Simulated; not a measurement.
# Antifluorite-type Li2O, size series (96 atoms): a short ab initio trajectory, part 2 of 2

Wanted: a short trajectory of antifluorite-type Li2O, size series (96 atoms) with its pair distributions.

Kohn-Sham DFT, PBE, PAW (set soft_2), plane waves.

The cell: 32 O and 64 Li. Only the Γ point is sampled, in a cell whose shortest periodic width is 9 Å.

So far. Step 2 (Dynamics at 600 K): Over the second half of 400 fs the temperature averages 527 K, rising from about 467 to 581 K (means over the first and last quarter of that half). The conserved energy stays within 0.15 meV/atom, peak to peak. From first frame to last Li has the largest mean square displacement, 0.053 Å² at the end; the farthest move is 0.45 Å. The count of bonds goes from 256 in the first frame to 255 in the last, by one set of cutoffs: 1 pairs passed out of them and 0 came within.

## Step 4: Single point at the last frame

The last frame is solved once more, with the analyses that the dynamics left out.

input.yaml

```yaml
crystal:
  lattice:
    - [9.22, 0.0, 0.0]
    - [0.0, 9.22, 0.0]
    - [0.0, 0.0, 9.22]
  atoms:
    - { symbol: O, position: [0.00307, 0.01064, 0.00156] }
    - { symbol: Li, position: [0.10502, 0.12664, 0.115] }
    - { symbol: Li, position: [0.35665, 0.39521, 0.37103] }
    - { symbol: O, position: [0.98656, 0.25303, 0.24735] }
    [... 86 atom lines left out ...]
    - { symbol: O, position: [0.75764, 0.48191, 0.75431] }
    - { symbol: Li, position: [0.86723, 0.59106, 0.88479] }
    - { symbol: Li, position: [0.64177, 0.88996, 0.61962] }
    - { symbol: O, position: [0.75645, 0.75029, 0.5055] }
    - { symbol: Li, position: [0.88804, 0.89454, 0.61365] }
    - { symbol: Li, position: [0.61824, 0.60977, 0.85294] }
kpoints:
  mp_grid: { grid: [1, 1, 1] }
hamiltonian:
  xc: pbe
scf:
  occupations: { method: fixed }
output:
  forces: true
  stress: true
  populations: intrinsic
  dos:
    method: { smearing: { sigma: 0.15 } }
    de: 0.1
    projected: { site_lists: { Li: [Li], O: [O] } }
  eigenvalues: true
  write_density: true
  write_potential: true
  volumetric_format: npy
  elf: true
```

The run is started by

```sh
$ dft run input.yaml --threads 4 --pin off --max-ram 8192MiB --backend cpu --events-out ev --progress --plain --runs-dir out
```

The job ended after 9.1 s (4 threads of Arm Neoverse V2, shared host; peak memory 0.93 GiB).

Numbers from this run:

| Property | Result |
| --- | --- |
| free energy | -31347.7107 eV |
| free energy per atom | -326.5387 eV/atom |
| SCF cycles | 7 |
| pressure | 3.92 GPa |
| r.m.s. force component | 0.6196 eV/Å |
| longest force | 2.134 eV/Å |
| Fermi energy | 3.156 eV |
| gap (highest filled to lowest empty level) | 4.691 eV |

Neighbours are counted within 2.58 Å (Li-O), the cutoffs taken from the dynamics.

Length of the force by element and coordination:

```csv
element,coordination,atoms,mean length of the force (eV/Å),spread,least,most
Li,all,64,0.942,0.410,0.164,2.13
Li,3,1,0.906,0,0.906,0.906
Li,4,63,0.943,0.413,0.164,2.13
O,all,32,1.07,0.434,0.289,2.05
O,7,1,0.767,0,0.767,0.767
O,8,31,1.08,0.437,0.289,2.05
```

Intrinsic-atomic-orbital charges by element and coordination:

```csv
element,coordination,atoms,mean charge (e),spread,least,most
Li,all,64,0.725,0.0042,0.715,0.734
Li,3,1,0.715,0,0.715,0.715
Li,4,63,0.725,0.004,0.716,0.734
O,all,32,-1.45,0.0091,-1.47,-1.42
O,7,1,-1.45,0,-1.45,-1.45
O,8,31,-1.45,0.0093,-1.47,-1.42
```

States in the cell by windows of 1 eV, zero at the Fermi level; the larger projections on atomic orbitals stand beside the total:

```csv
from (eV),to (eV),total,O p,Li s
-10,-4,0.0,0.0,0.0
-4,-3,3.0,2.3,0.6
-3,-2,36.6,30.1,4.7
-2,-1,83.4,75.4,5.8
-1,0,66.4,63.7,0.9
0,1,2.7,2.6,0.0
1,4,0.0,0.0,0.0
4,5,7.0,0.2,2.1
```

With fixed occupations the program's Fermi level is the highest filled level; weight inside the gap is the broadening of levels at its edges.

Between -26 and -10 eV lie 64 more states.

The stored curve holds about 256 of the 384 electrons; the rest, give or take the few that broadening carries across the Fermi level, lie in deeper levels below its range.

The levels nearest the highest filled one (over half full), pooled over k-points and spins:

```csv
level less the highest filled one (eV),occupation
-0.342,2
-0.288,2
-0.271,2
-0.112,2
-0.0717,2
0,2
4.69,0
4.71,0
4.75,0
4.94,0
5.64,0
5.75,0
```

Electrostatic potential energy in the bc plane at fractional x = 0.375, with atoms of Li within 0.2 Å of it. With pseudopotentials it is smooth inside the atoms' cores, unlike the true potential.

Ten even steps from '_' (-27 eV) to '@' (8 eV), each cell a mean:
```
@@@@%%%%%%@@@@@@%%##%%@@@@@@##++++##@@@@@@@@%%@@@@@@
@@%%++--++%%%%##--::==%%@@%%==__..++%%@@@@##++++%%@@
@@##::__..##%%**..__::##%%%%++....++%%@@%%==__..++@@
@@##--..--##%%##==::++%%@@@@%%****%%@@@@%%==__..++@@
@@@@##**##@@@@@@%%##%%@@@@@@@@%%%%@@@@@@@@##++**%%@@
@@@@@@@@@@@@@@@@@@@@@@@@@@@@@@@@%%@@@@@@@@@@%%@@@@@@
@@@@@@%%%%@@@@@@@@%%%%@@@@@@@@##****%%@@@@@@@@@@@@@@
@@%%**==++%%@@@@##====##%%@@%%==..::**@@@@%%****##@@
@@##--__..**%%%%==____==%%%%%%--__..**%%@@**::..==%%
@@%%--..::##@@%%++....++%%@@%%**==++%%@@@@**....==%%
@@@@##**##%%@@@@%%****%%@@@@@@@@%%%%@@@@@@%%++++##@@
@@@@@@%%%%@@@@@@@@%%%%@@@@@@@@@@@@@@@@@@@@@@@@%%@@@@
@@@@@@%%%%%%@@@@@@%%%%%%@@@@@@%%%%@@@@@@@@@@@@%%@@@@
@@@@##==--**%%@@%%**==++%%%%##==--**%%@@@@%%++++##@@
@@@@**..__--##%%##::__::**%%**..__--%%@@@@++....==%%
@@@@**::..==%%%%##--..--##%%##--::++%%@@@@++..__==%%
@@@@@@##**%%@@@@@@##**##%%@@%%####%%@@@@@@%%++++##@@
@@@@@@@@@@@@@@@@@@@@@@@@@@@@@@@@@@@@@@@@@@@@@@%%@@@@
@@@@@@@@@@@@@@@@@@@@@@@@@@@@@@%%##%%@@@@@@@@@@%%@@@@
@@@@##++++%%@@@@%%##**%%@@@@##--::++%%@@@@%%++==**@@
@@%%==__..++%%@@**::..==%%%%++____--%%@@@@**..__--##
@@%%==__..**%%%%++..__::##%%**::::++%%@@@@**::__--%%
@@@@##++**%%@@@@##==--++%%@@%%####%%@@@@@@%%**++##@@
@@@@@@%%%%@@@@@@%%%%##%%@@@@%%%%%%%%@@@@@@@@@@@@@@@@
```
Columns run along b (9.2 Å; values clipped at the 3rd and 97th percentile), rows up along c (9.2 Å). Atoms in or near the plane, at fractional coordinates: Li at (0.40, 0.37), Li at (0.14, 0.12), Li at (0.15, 0.38), Li at (0.39, 0.10), Li at (0.35, 0.89), Li at (0.13, 0.62), Li at (0.12, 0.87), Li at (0.37, 0.62), Li at (0.88, 0.36), Li at (0.61, 0.13), Li at (0.62, 0.38), Li at (0.89, 0.12), Li at (0.87, 0.87), Li at (0.63, 0.65) and more.

Valence density in the bc plane at fractional x = 0.375, with atoms of Li within 0.2 Å of it. It is the smooth field of the valence electrons, not physical close to the nuclei.

Ten steps, logarithmic in the rise over the least value, from '_' (0.1 e/Å³) to '@' (7.0 e/Å³), each cell a mean:
```
....____....::::........::::::====..__....______....
....==**==....::**##++......++%%%%==______..====....
..::%%@@##..__--%%@@##..____==%%%%--______++@@%%==..
..::##%%##....::++##==______..----________++@@%%==..
::::::--::..::::....______________________::====::::
--::......::::::..________..__________......__....--
--::........::::....__________..--::........____..::
::..--++==......::++++::____..++%%##--......--==::..
....##@@%%::....++@@@@++______**@@%%==..__--%%%%++..
__..**%%##::....==%%%%==______::**++::....--%%%%++..
....::--::..::::::----..__..______....::::::====::..
::....____..::::....__........____..::::::........::
::..____..........____....::..........::::....__..::
......++**--......--++==....::++##==........====::..
____==%%@@**..__..##@@##::..--%%@@**..____==%%@@++__
____--##%%++..__..**%%**::..::##%%++..__..==%%@@++__
......::--::....__..--::::::::::::......::::==++::..
::....__..::::::..____..::--::..____..::::::........
..........::::....____..::::::::......::::::........
....::++==......__::::....::::**##==....::::==++--..
____**@@%%--..__::##%%++....==@@@@**..__..--%%@@##..
____**@@%%--....==%%@@##::..::####==______::%%@@**..
..__..==--..::..::++**==::........____....__::==::..
....____..::::::......::::::....____......______....
```
Columns run along b (9.2 Å), rows up along c (9.2 Å). Atoms in or near the plane, at fractional coordinates: Li at (0.40, 0.37), Li at (0.14, 0.12), Li at (0.15, 0.38), Li at (0.39, 0.10), Li at (0.35, 0.89), Li at (0.13, 0.62), Li at (0.12, 0.87), Li at (0.37, 0.62), Li at (0.88, 0.36), Li at (0.61, 0.13), Li at (0.62, 0.38), Li at (0.89, 0.12), Li at (0.87, 0.87), Li at (0.63, 0.65) and more.

Mean intrinsic-atomic-orbital charges: Li +0.72, O -1.45 e.

The surroundings of O88, which has 7 bonded neighbours where the commonest count for O is 8, nearest first, numbered as they follow in the input and with coordinates relative to it.

```csv
atom,x,y,z,distance (Å),bonds,intrinsic-atomic-orbital charge (e),Fx,Fy,Fz (eV/Å)
O88,0.00,0.00,0.00,0.00,7,-1.45,-0.29,-0.70,0.08
Li89,1.04,1.04,1.05,1.81,4,0.73,-0.46,0.07,0.98
Li42,-1.19,-1.12,-0.81,1.83,4,0.72,-0.62,-0.11,-0.52
Li47,-1.11,1.14,-1.15,1.97,4,0.72,0.12,-0.08,0.21
Li96,0.95,-1.35,1.07,1.97,4,0.72,0.03,0.28,0.76
Li86,1.14,-1.11,-1.17,1.97,4,0.72,-0.43,0.18,-0.17
Li93,1.17,1.23,-1.08,2.01,4,0.72,-0.13,-0.04,-0.09
Li39,-1.35,1.04,1.19,2.07,4,0.72,0.26,0.01,0.16
Li44,-1.48,-1.43,1.60,2.60,3,0.71,-0.29,0.26,-0.82
O94,2.23,-0.05,-2.13,3.08,8,-1.45,0.31,0.29,-0.45
O49,-0.07,2.14,2.29,3.13,8,-1.44,-1.00,0.18,0.76
O46,-2.37,-0.05,-2.10,3.17,8,-1.46,0.32,-0.09,-0.26
O61,-0.11,2.22,-2.25,3.17,8,-1.45,-0.27,1.07,0.58
O82,2.08,-0.14,2.40,3.17,8,-1.45,1.31,-0.34,-0.93
O67,2.17,2.35,0.31,3.21,8,-1.46,0.39,-0.49,-1.53
O19,-2.30,2.31,0.12,3.27,8,-1.45,-0.77,-0.52,-0.40
O85,-0.07,-2.30,-2.39,3.32,8,-1.45,0.01,-0.72,1.92
O91,2.24,-2.53,0.16,3.38,8,-1.45,-0.48,0.26,-0.33
```

The column of bonds counts only the pairs Li-O within 2.58 Å; other neighbours, such as metal atoms beside each other in a compound, aren't counted, and periodic images can show an atom twice.

## Step 5: Another try, on a changed input

The input is spoilt on purpose; the run shows how that looks.

This step: Kohn-Sham DFT, PBE, PAW (set soft_2), localised support functions (medium).

input.yaml, the sections that differ from step 4:

```yaml
scf:
  occupations: { method: fixed }
  eigensolver: { kind: { support_functions: { accuracy: medium, spacing: 0.45 } } }
  max_iter: 60
output:
  forces: true
# crystal, kpoints, hamiltonian: as in step 4
```

Elapsed: 58 s, on 4 threads; peak memory 1.8 GiB.

The program notes that the band table was not solved further than the SCF left it, the forces don't sum to zero within tolerance and the grid leaves an egg-box force.

The run converged on the changed input; its numbers don't describe the system as set up.

The fault in the input: a grid far too coarse (support_functions.accuracy = "medium" and support_functions.spacing = 0.45). The fix is to leave the spacing at the level's default.

How far it lies from the reference, the single point at the last frame:

| Item | Value |
| --- | --- |
| r.m.s. difference of force components | 868.2 meV/Å |
| longest difference of force vectors | 3183 meV/Å |
| force difference over r.m.s. force | 140.1 % |
| energy difference | 417.4 meV/atom |
| gap difference | -0.0729 eV |

## Step 6: Summary of results

```
mean temperature, second half                                : 527.4 K
temperature swing, second half                               : 61.28 K
slope of the conserved energy against time, by least squares : 0.1877 meV/atom/ps
free energy per atom                                         : -326.5387 eV/atom
density                                                      : 2.026 g/cm³
pressure                                                     : 3.92 GPa
r.m.s. force component                                       : 0.6196 eV/Å
gap (highest filled to lowest empty level)             : 4.691 eV
wall time of the 3 DFT runs                                  : 18 min
```

Over the second half of 400 fs the temperature averages 527 K, rising from about 467 to 581 K (means over the first and last quarter of that half). The conserved energy stays within 0.15 meV/atom, peak to peak. The count of bonds goes from 256 in the first frame to 255 in the last, by one set of cutoffs: 1 pairs passed out of them and 0 came within. The run spans 0.40 ps, too short for its means to be equilibrium values. With the cutoffs above, 98 % of Li atoms have 4 and 97 % of O atoms have 8 bonded neighbours. Between filled and empty levels lie 4.69 eV at Γ alone; the mesh holds the band edges only if they fold onto it, so the gap at this level can be narrower or closed, while semilocal functionals tend to narrow gaps against experiment.

What to keep in mind: The pressure of 3.9 GPa is that of one thermal frame at a volume set beforehand, without the kinetic term.

[Logs are printed without paths, hosts, clocks, repeated set-up lines and the standing remarks that a program may print on its own settings, such as how far it seeks lower states.]

[Hosts, paths, dates, database ids (printed as entryN), source tags and the programs' standing remarks are cut or masked in the printed files.]
